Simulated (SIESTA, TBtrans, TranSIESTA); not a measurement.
**Green-function transport: 5 layers of NaF(001) between Nb(100) leads**

How does 5 layers of NaF(001) between Nb(100) leads carry current as the voltage rises? The current runs along the third cell vector; the first and last atoms are layers of the leads.

Main program and level: SIESTA 5.4.2, TranSIESTA 5.4.2 and TBtrans 5.4.2; PBE, numerical atomic orbitals (DZP), PseudoDojo norm-conserving files converted to PSML; Green functions with half-infinite leads, in the first sound run; inputs show where later runs differ.

## 1. The structure

The cell holds 23 atoms: 13 Nb, 5 F and 5 Na. Its edges and angles: a = 3.320 Å, b = 3.320 Å, c = 34.120 Å, α = 90.0°, β = 90.0°, γ = 90.0°. Regions: left electrode layer, 4 atoms (4 Nb); scattering region, 15 atoms (5 Nb, 5 F and 5 Na); right electrode layer, 4 atoms (4 Nb). The structure's axis is c.

Structure file:

```xyz
23
Lattice="3.3200 0.0000 0.0000 0.0000 3.3200 0.0000 0.0000 0.0000 34.1200" Properties=species:S:1:pos:R:3 pbc="T T T"
Nb    0.0000    0.0000    0.8300
Nb    1.6600    1.6600    2.4900
Nb    0.0000    0.0000    4.1500
Nb    1.6600    1.6600    5.8100
Nb    0.0000    0.0000    7.4700
Nb    1.6600    1.6600    9.1300
F     1.6600    1.6600   11.6300
Na    0.0000    0.0000   11.6300
F     0.0000    0.0000   13.9300
Na    1.6600    1.6600   13.9300
F     1.6600    1.6600   16.2300
Na    0.0000    0.0000   16.2300
F     0.0000    0.0000   18.5300
Na    1.6600    1.6600   18.5300
F     1.6600    1.6600   20.8300
Na    0.0000    0.0000   20.8300
Nb    1.6600    1.6600   23.3300
Nb    0.0000    0.0000   24.9900
Nb    1.6600    1.6600   26.6500
Nb    0.0000    0.0000   28.3100
Nb    1.6600    1.6600   29.9700
Nb    0.0000    0.0000   31.6300
Nb    1.6600    1.6600   33.2900
```

## 2. Bulk run of the lead

First the electrode alone: a periodic run of one principal layer, saved for the self-energies. Its Fermi level is the reference for all that follows.

Contents of ELEC.fdf:

```
SystemLabel ELEC
NumberOfAtoms 4
NumberOfSpecies 3
%block ChemicalSpeciesLabel
  1 41 Nb
  2 9 F
  3 11 Na
%endblock ChemicalSpeciesLabel
LatticeConstant 1.0 Ang
%block LatticeVectors
  3.320000 0.000000 0.000000
  0.000000 3.320000 0.000000
  0.000000 0.000000 6.640000
%endblock LatticeVectors
AtomicCoordinatesFormat Ang
%block AtomicCoordinatesAndAtomicSpecies
  0.000000 0.000000 0.830000 1
  1.660000 1.660000 2.490000 1
  0.000000 0.000000 4.150000 1
  1.660000 1.660000 5.810000 1
%endblock AtomicCoordinatesAndAtomicSpecies
XC.Functional GGA
XC.Authors PBE
PAO.BasisSize DZP
PAO.EnergyShift 0.01 Ry
PAO.SplitNorm 0.15
Mesh.Cutoff 300 Ry
ElectronicTemperature 300 K
Spin non-polarized
MaxSCFIterations 200
SCF.MustConverge true
SCF.DM.Tolerance 0.0001
SCF.H.Tolerance 0.001 eV
SCF.Mixer.Method Pulay
SCF.Mixer.Weight 0.05
SCF.Mixer.History 10
WriteMullikenPop 1
%block kgrid.MonkhorstPack
  8 0 0 0.0
  0 8 0 0.0
  0 0 14 0.0
%endblock kgrid.MonkhorstPack
Diag.ParallelOverK true
TS.HS.Save true
TS.DE.Save true
```

Command:

```bash
> OMP_NUM_THREADS=1 mpirun -n 4 siesta ELEC.fdf > main.lead.out
```

The log of the run:

```text
[set-up: chosen lines alone; mixer, timer, moment and ruler lines and repeats of a warning are left out throughout]
                           *  WELCOME TO SIESTA  *
reinit: Reading from file ELEC.fdf
reinit: System Label: ELEC
Semicore shell(s) with  8 electrons included in the valence for Nb
Semicore shell(s) with  8 electrons included in the valence for Na
%block PAO.Basis                 # Define Basis set
# WARNING: This information might be incomplete!
Nb                    5                    # Species label, number of l-shells
 n=4   0   1                         # n, l, Nzeta
   3.051
   1.000
 n=5   0   2                         # n, l, Nzeta
   7.969      5.996
   1.000      1.000
 n=4   1   1                         # n, l, Nzeta
   3.497
   1.000
 n=5   1   1                         # n, l, Nzeta
   7.969
   1.000
 n=4   2   2                         # n, l, Nzeta
   6.142      4.248
   1.000      1.000
F                     2                    # Species label, number of l-shells
 n=2   0   2                         # n, l, Nzeta
   3.215      2.050
   1.000      1.000
 n=2   1   2 P   1                   # n, l, Nzeta, Polarization, NzetaPol
   3.929      2.489
   1.000      1.000
Na                    4                    # Species label, number of l-shells
 n=2   0   1                         # n, l, Nzeta
   2.609
   1.000
 n=3   0   2                         # n, l, Nzeta
   8.808      6.635
   1.000      1.000
 n=2   1   1                         # n, l, Nzeta
   3.003
   1.000
 n=3   1   1                         # n, l, Nzeta
   8.808
   1.000
%endblock PAO.Basis
siesta: System type = bulk
initatomlists: Number of atoms, orbitals, and projectors:      4    76    72
redata: Spin configuration                          = none
redata: Mesh Cutoff                                 =   300.0000 Ry
redata: Max. number of SCF Iter                     =      200
Total number of electrons:    52.000000
siesta: k-grid: Number of k-points = 488
Attempting to read DM from file... Failed...
InitMesh: MESH = 36 x 36 x 72 = 93312
InitMesh: Mesh cutoff (required, used) =   300.000   324.961 Ry
[...]
iscf     Eharris(eV)        E_KS(eV)     FreeEng(eV)     dDmax    Ef(eV) dHmax(eV)
   scf:    1    -6754.070639    -6773.081475    -6773.093481  0.526254 -3.114716  5.686285
   scf:    2    -6774.182425    -6773.636657    -6773.648415  0.037986 -3.201738  5.223705
   scf:    3    -6778.350774    -6776.643032    -6776.654713  0.345090 -4.168446  0.108841
   scf:    4    -6776.640636    -6776.643887    -6776.656097  0.016405 -4.121318  0.179171
   scf:    5    -6776.647323    -6776.646011    -6776.658096  0.006923 -4.192911  0.007949
   scf:    6    -6776.646003    -6776.646008    -6776.658097  0.000390 -4.187787  0.004258
   scf:    7    -6776.646025    -6776.646017    -6776.658099  0.000296 -4.189107  0.000331
mix: Pulay -- inversion failed, > SVD [rank/size] 3 / 6
   scf:    8    -6776.646017    -6776.646017    -6776.658099  0.000004 -4.189087  0.000284
SCF Convergence by DM+H criterion
max |DM_out - DM_in|         :     0.0000039908
max |H_out - H_in|      (eV) :     0.0002842325
SCF cycle converged after 8 iterations
[...]
siesta: E_KS(eV) =            -6776.6460
[...]
Max    0.000000    constrained
[...]
siesta: Final energy (eV):
siesta:  Band Struct. =   -1416.635031
siesta:       Kinetic =    1967.028169
siesta:       Hartree =     814.526539
siesta:         Edftu =       0.000000
siesta:       Eso     =       0.000000
siesta:    Ext. field =       0.000000
siesta:         Exch. =   -1319.480680
siesta:         Corr. =     -99.450600
siesta:     Bulk bias =       0.000000
siesta:   Exch.-corr. =   -1418.931280
siesta:  Ion-electron =   -3940.577686
siesta:       Ion-ion =   -4198.691760
siesta:       Ekinion =       0.000000
siesta: D3 dispersion =       0.000000
siesta:         Total =   -6776.646017
siesta:         Fermi =      -4.189087
[...]
WARNING: BASIS_ENTHALPY and BASIS_HARRIS_ENTHALPY files are deprecated. They will be removed in future releases.
[...]
Mulliken Atomic Populations:
Atom #   charge [q] valence [e]  Species
     1     0.000000   13.000000  Nb
     2    -0.000000   13.000000  Nb
     3     0.000000   13.000000  Nb
     4    -0.000000   13.000000  Nb
--------------------
 Total     0.000000
[...]
Job completed
Job completed
```

Elapsed: 14 s, on 4 MPI ranks of Arm Neoverse V1, shared host; peak memory 0.77 GiB.

This step gave:

| Property | Result |
| --- | --- |
| free energy | -6776.6581 eV |
| Fermi energy | -4.189 eV |
| orbitals | 76 |
| largest coupling past the next principal layer | 0 eV |

SIESTA lists orbital radii in bohr. The longest on the lead's atoms, 7.97 bohr, is 4.22 Å, so two such orbitals overlap up to 8.43 Å; the nearest atoms of layers two apart are 8.63 Å apart. The projectors of the pseudopotentials let the Hamiltonian reach a little farther than the overlap.

The open system couples each principal layer to its neighbours alone. The stored Hamiltonian has no element past the next layer.

## 3. Self-consistent junction, 0 V, case first run

This step: PBE, numerical atomic orbitals (DZP), PseudoDojo norm-conserving files converted to PSML; open system by non-equilibrium Green functions (TranSIESTA 5.4.2).

Now the junction itself. A periodic cycle gives a start, then the density is found from Green functions with open boundaries, summed on a complex contour that starts below the deepest valence shell.

Contents of DEV.fdf:

```
SystemLabel DEV
NumberOfAtoms 23
NumberOfSpecies 3
%block ChemicalSpeciesLabel
  1 41 Nb
  2 9 F
  3 11 Na
%endblock ChemicalSpeciesLabel
LatticeConstant 1.0 Ang
%block LatticeVectors
  3.320000 0.000000 0.000000
  0.000000 3.320000 0.000000
  0.000000 0.000000 34.120000
%endblock LatticeVectors
AtomicCoordinatesFormat Ang
%block AtomicCoordinatesAndAtomicSpecies
  0.000000 0.000000 0.830000 1
  1.660000 1.660000 2.490000 1
  0.000000 0.000000 4.150000 1
  1.660000 1.660000 5.810000 1
  0.000000 0.000000 7.470000 1
  1.660000 1.660000 9.130000 1
  1.660000 1.660000 11.630000 2
  0.000000 0.000000 11.630000 3
  0.000000 0.000000 13.930000 2
  1.660000 1.660000 13.930000 3
  1.660000 1.660000 16.230000 2
  0.000000 0.000000 16.230000 3
  0.000000 0.000000 18.530000 2
  1.660000 1.660000 18.530000 3
  1.660000 1.660000 20.830000 2
  0.000000 0.000000 20.830000 3
  1.660000 1.660000 23.330000 1
  0.000000 0.000000 24.990000 1
  1.660000 1.660000 26.650000 1
  0.000000 0.000000 28.310000 1
  1.660000 1.660000 29.970000 1
  0.000000 0.000000 31.630000 1
  1.660000 1.660000 33.290000 1
%endblock AtomicCoordinatesAndAtomicSpecies
XC.Functional GGA
XC.Authors PBE
PAO.BasisSize DZP
PAO.EnergyShift 0.01 Ry
PAO.SplitNorm 0.15
Mesh.Cutoff 300 Ry
ElectronicTemperature 300 K
Spin non-polarized
MaxSCFIterations 200
SCF.MustConverge true
SCF.DM.Tolerance 0.002
SCF.H.Tolerance 0.03 eV
TS.SCF.DM.Tolerance 0.0001
TS.SCF.H.Tolerance 2.205e-04 Ry
SCF.Mixer.Method Pulay
SCF.Mixer.Weight 0.05
SCF.Mixer.History 10
WriteMullikenPop 1
%block kgrid.MonkhorstPack
  8 0 0 0.0
  0 8 0 0.0
  0 0 2 0.0
%endblock kgrid.MonkhorstPack
%block TS.Elecs
  Left
  Right
%endblock TS.Elecs
%block TS.Elec.Left
  HS ELEC.TSHS
  DM-init bulk
  chemical-potential Left
  semi-inf-direction -A3
  electrode-position 1
  bulk true
  Eta 0.0001 eV
  Out-of-core true
  tbt.Out-of-core false
%endblock TS.Elec.Left
%block TS.Elec.Right
  HS ELEC.TSHS
  DM-init bulk
  chemical-potential Right
  semi-inf-direction +A3
  electrode-position end -1
  bulk true
  Eta 0.0001 eV
  Out-of-core true
  tbt.Out-of-core false
%endblock TS.Elec.Right
%block TS.ChemPots
  Left
  Right
%endblock TS.ChemPots
%block TS.ChemPot.Left
  mu V/2
  contour.eq
    begin
      C-Left
      T-Left
    end
%endblock TS.ChemPot.Left
%block TS.Contour.C-Left
  part circle
  from -80.0 eV + V/2 to -10 kT + V/2
  points 40
  method g-legendre
%endblock TS.Contour.C-Left
%block TS.Contour.T-Left
  part tail
  from prev to inf
  points 10
  method g-fermi
%endblock TS.Contour.T-Left
%block TS.ChemPot.Right
  mu -V/2
  contour.eq
    begin
      C-Right
      T-Right
    end
%endblock TS.ChemPot.Right
%block TS.Contour.C-Right
  part circle
  from -80.0 eV - V/2 to -10 kT - V/2
  points 40
  method g-legendre
%endblock TS.Contour.C-Right
%block TS.Contour.T-Right
  part tail
  from prev to inf
  points 10
  method g-fermi
%endblock TS.Contour.T-Right
TS.Elecs.Neglect.Principal true
TS.Contours.Eq.Pole 2.5 eV
%block TS.Contours.nEq
  neq
%endblock TS.Contours.nEq
%block TS.Contour.nEq.neq
  part line
  from -|V|/2 - 5 kT to |V|/2 + 5 kT
  delta 0.02 eV
  method mid-rule
%endblock TS.Contour.nEq.neq
Diag.ParallelOverK true
SaveElectrostaticPotential true
DM.UseSaveDM true
SolutionMethod transiesta
TS.Voltage 0 eV
TS.SCF.dQ.Converge false
TS.Contours.nEq.Eta 0.005 eV
```

Command:

```bash
> OMP_NUM_THREADS=1 mpirun -n 4 siesta DEV.fdf > main.scf0.out
```

The log of the run:

```text
[set-up: chosen lines alone; mixer, timer, moment and ruler lines and repeats of a warning are left out throughout]
                           *  WELCOME TO SIESTA  *
reinit: Reading from file DEV.fdf
reinit: System Label: DEV
Semicore shell(s) with  8 electrons included in the valence for Nb
Semicore shell(s) with  8 electrons included in the valence for Na
# WARNING: This information might be incomplete!
siesta: System type = bulk
initatomlists: Number of atoms, orbitals, and projectors:     23   357   339
redata: Spin configuration                          = none
redata: Mesh Cutoff                                 =   300.0000 Ry
redata: Max. number of SCF Iter                     =      200
Total number of electrons:   249.000000
siesta: k-grid: Number of k-points = 77
Electrode: Left has very few k-points in the semi-infinite direction, at least 20 is recommended.
ts: Voltage                                         =    0.0000 Volts
ts: Electronic temperature                          =  300.000000 K
ts: Solution method                                 =    BTD
ts:           >> Electrodes <<
ts: >> Left
ts:   Semi-infinite direction for electrode         = negative wrt. E3
ts:   Chemical shift                                =    0.000000 eV
ts:   Electronic temperature                        =  300.000000 K
ts:   Bulk H, S in electrode region                 =    T
ts: >> Right
ts:   Semi-infinite direction for electrode         = positive wrt. E3
ts:   Chemical shift                                =    0.000000 eV
ts:   Electronic temperature                        =  300.000000 K
ts:   Bulk H, S in electrode region                 =    T
ts:            >> Residual contour <<
ts:    Number of poles                              =   16
ts:          >> Equilibrium contour <<
 Left principal cell is perfect!
 Right principal cell is perfect!
Attempting to read DM, EDM from TSDE file... Failed...
Attempting to read DM from file... Failed...
transiesta: Initialization run using siesta
InitMesh: MESH = 36 x 36 x 360 = 466560
InitMesh: Mesh cutoff (required, used) =   300.000   307.673 Ry
[...]
iscf     Eharris(eV)        E_KS(eV)     FreeEng(eV)     dDmax    Ef(eV) dHmax(eV)
   scf:    1   -31385.393755   -31540.492727   -31540.514292  0.523006 -2.958457 85.709588
   scf:    2   -23572.865717   -29125.060784   -29125.091761  1.155518 -4.652028661.457397
   scf:    3   -31680.330610   -31589.856438   -31589.889843  0.987463 -3.204673 20.458896
   scf:    4   -31594.699401   -31592.451700   -31592.484763  0.033357 -3.303887 16.841094
   scf:    5   -31599.061442   -31596.692899   -31596.730344  0.127054 -3.486255 16.102725
   scf:    6   -31596.960891   -31597.593435   -31597.628369  0.028041 -3.514730 13.392054
   scf:    7   -31599.825646   -31600.170593   -31600.203013  0.080459 -3.634841 13.162469
   scf:    8   -31602.003924   -31603.313580   -31603.363326  0.182443 -4.087364 10.395630
   scf:    9   -31603.339080   -31604.209212   -31604.253132  0.049317 -4.087426 10.569024
   scf:   10   -31529.935685   -31578.407989   -31578.446369  0.129599 -4.072546 62.147332
   scf:   11   -31573.791091   -31601.083648   -31601.144888  0.170275 -4.305307 21.345811
   scf:   12   -31575.274007   -31598.400584   -31598.443693  0.117759 -4.295459 31.505642
[... 54 further cycles ...]
ts-scf:   41   -37193.342171   -37193.361677   -37193.361677  0.001255 -4.380823  0.016557
ts-q:         D        E1        C1        E2        C2         dQ
ts-q:   143.248    50.250     1.768    50.250     1.723 -0.105E-01
ts-scf:   42   -37193.409740   -37193.385700   -37193.385700  0.000707 -4.380823  0.023743
ts-q:   143.248    50.250     1.768    50.250     1.724 -0.103E-01
ts-scf:   43   -37193.399109   -37193.392349   -37193.392349  0.000547 -4.380823  0.029290
ts-q:   143.248    50.250     1.768    50.250     1.724 -0.102E-01
ts-scf:   44   -37193.410345   -37193.401328   -37193.401328  0.000286 -4.380823  0.029457
ts-q:   143.248    50.250     1.768    50.250     1.724 -0.102E-01
ts-scf:   45   -37193.398871   -37193.400110   -37193.400110  0.000093 -4.380823  0.028123
ts-q:   143.248    50.250     1.768    50.250     1.723 -0.104E-01
ts-scf:   46   -37193.476646   -37193.438432   -37193.438432  0.003914 -4.380823  0.027375
ts-q:   143.248    50.250     1.768    50.250     1.723 -0.114E-01
ts-scf:   47   -37193.369124   -37193.404029   -37193.404029  0.000713 -4.380823  0.006427
ts-q:   143.248    50.250     1.768    50.250     1.722 -0.116E-01
ts-scf:   48   -37193.393505   -37193.398812   -37193.398812  0.000201 -4.380823  0.004208
ts-q:   143.248    50.250     1.768    50.250     1.722 -0.119E-01
ts-scf:   49   -37193.345724   -37193.372356   -37193.372356  0.000872 -4.380823  0.005101
ts-q:   143.248    50.250     1.768    50.250     1.722 -0.114E-01
ts-scf:   50   -37193.394620   -37193.383366   -37193.383366  0.000341 -4.380823  0.003073
ts-q:   143.248    50.250     1.768    50.250     1.722 -0.114E-01
ts-scf:   51   -37193.378500   -37193.380939   -37193.380939  0.000256 -4.380823  0.003218
ts-q:   143.248    50.250     1.768    50.250     1.722 -0.115E-01
ts-scf:   52   -37193.374228   -37193.377605   -37193.377605  0.000071 -4.380823  0.001828
SCF Convergence by DM+H criterion
max |DM_out - DM_in|         :     0.0000709279
max |H_out - H_in|      (eV) :     0.0018275764
     Q(TS) - Q(dev)          :    -0.0115231697
SCF cycle converged after 52 iterations
[...]
siesta: E_KS(eV) =           -31605.8819
[...]
Max    1.226434    constrained
[...]
Max    1.226434    constrained
[...]
transiesta: Charge distribution, target =    249.00000
Total charge                  [Q]  :    248.98848
Device                        [D]  :    143.24795
Left                          [E1] :    50.25029
Left                 / device [C1] :     1.76790
Right                         [E2] :    50.25029
Right                / device [C2] :     1.72234
Other                         [O]  :      1.74971
Excess charge                [dQ]  : -1.15232E-02
[...]
siesta: Final energy (eV):
siesta:  Band Struct. =   -6741.418515
siesta:       Kinetic =   12392.224027
siesta:       Hartree =    7801.092795
siesta:         Edftu =       0.000000
siesta:       Eso     =       0.000000
siesta:    Ext. field =       0.000000
siesta:         Exch. =   -5891.280776
siesta:         Corr. =    -414.479973
siesta:     Bulk bias =       0.000000
siesta:   Exch.-corr. =   -6305.760749
siesta:  Ion-electron =  -29187.227249
siesta:       Ion-ion =  -16306.210769
siesta:       Ekinion =       0.000000
siesta: D3 dispersion =       0.000000
siesta:         Total =  -31605.881946
ts:         E-dN  =       0.000000
ts:     Band Stru =   -3919.656745
ts:       Kinetic =    8476.076682
ts:      Ion-elec =  -30858.575563
ts:         Total =  -37193.377605
siesta:         Fermi =      -4.380823
siesta: Atomic forces (eV/Ang):
siesta:      1   -0.000000   -0.000000    0.004511
siesta:      2   -0.000001    0.000001   -0.140208
siesta:      3   -0.000009    0.000027   -0.116820
siesta:      4    0.000010   -0.000021    1.125978
siesta:      5    0.000001   -0.000008    0.306763
siesta:      6   -0.000001    0.000002   -1.226434
siesta:      7    0.000000   -0.000000   -0.121143
siesta:      8   -0.000000    0.000000   -0.101712
siesta:      9    0.000000   -0.000000    0.010113
siesta:     10   -0.000000    0.000000    0.071012
siesta:     11    0.000000   -0.000000    0.001334
siesta:     12   -0.000000    0.000000   -0.082005
siesta:     13    0.000000   -0.000000   -0.009503
siesta:     14   -0.000000    0.000000   -0.045474
siesta:     15    0.000000   -0.000000    0.121682
siesta:     16   -0.000000    0.000000    0.252679
siesta:     17   -0.000001    0.000002    1.154896
siesta:     18    0.000000   -0.000002   -0.788790
siesta:     19   -0.000001   -0.000005   -0.031135
siesta:     20    0.000007   -0.000009   -0.283190
siesta:     21   -0.000006    0.000017   -0.011772
siesta:     22    0.000000   -0.000003    0.008959
siesta:     23   -0.000000   -0.000000   -0.006542
siesta: ----------------------------------------
siesta:    Tot   -0.000000    0.000000    0.093201
[...]
WARNING: BASIS_ENTHALPY and BASIS_HARRIS_ENTHALPY files are deprecated. They will be removed in future releases.
[...]
Mulliken Atomic Populations:
Atom #   charge [q] valence [e]  Species
     1     0.000050   12.999950  Nb
     2     0.001316   12.998684  Nb
     3    -0.000747   13.000747  Nb
     4    -0.009711   13.009711  Nb
     5     0.006661   12.993339  Nb
     6     0.015037   12.984963  Nb
     7    -0.363507    7.363507  F
     8     0.358446    8.641554  Na
     9    -0.430329    7.430329  F
    10     0.424899    8.575101  Na
    11    -0.431867    7.431867  F
    12     0.438879    8.561121  Na
    13    -0.430306    7.430306  F
    14     0.424830    8.575170  Na
    15    -0.363479    7.363479  F
    16     0.358207    8.641793  Na
    17     0.013740   12.986260  Nb
    18    -0.016778   13.016778  Nb
    19     0.002495   12.997505  Nb
    20     0.011374   12.988626  Nb
    21     0.001565   12.998435  Nb
    22     0.000731   12.999269  Nb
    23     0.000016   12.999984  Nb
--------------------
 Total     0.011523
[...]
Job completed
Job completed
```

It took 10 min on 4 MPI ranks; peak memory 1.2 GiB.

This step gave:

```yaml
orbitals: 357
excess_charge_of_the_open_region: -0.0115 e
```

The open region is not held to a fixed charge; it ends 0.011 electron under neutrality, which is small. The largest force on an atom between the electrode layers and over 3 Å from them is 1.2 eV/Å, so this geometry lies well off its minimum at this level.

[end of part 1 of 3]

[Logs are printed without paths, hosts, clocks, repeated set-up lines and the standing remarks that a program may print on its own settings, such as how far it seeks lower states.]

[Hosts, paths, dates, database ids (printed as entryN), source tags and the programs' standing remarks are cut or masked in the printed files.]

[The hand estimate by Mott's formula is printed only where it lies within 25 % of the full integral.]
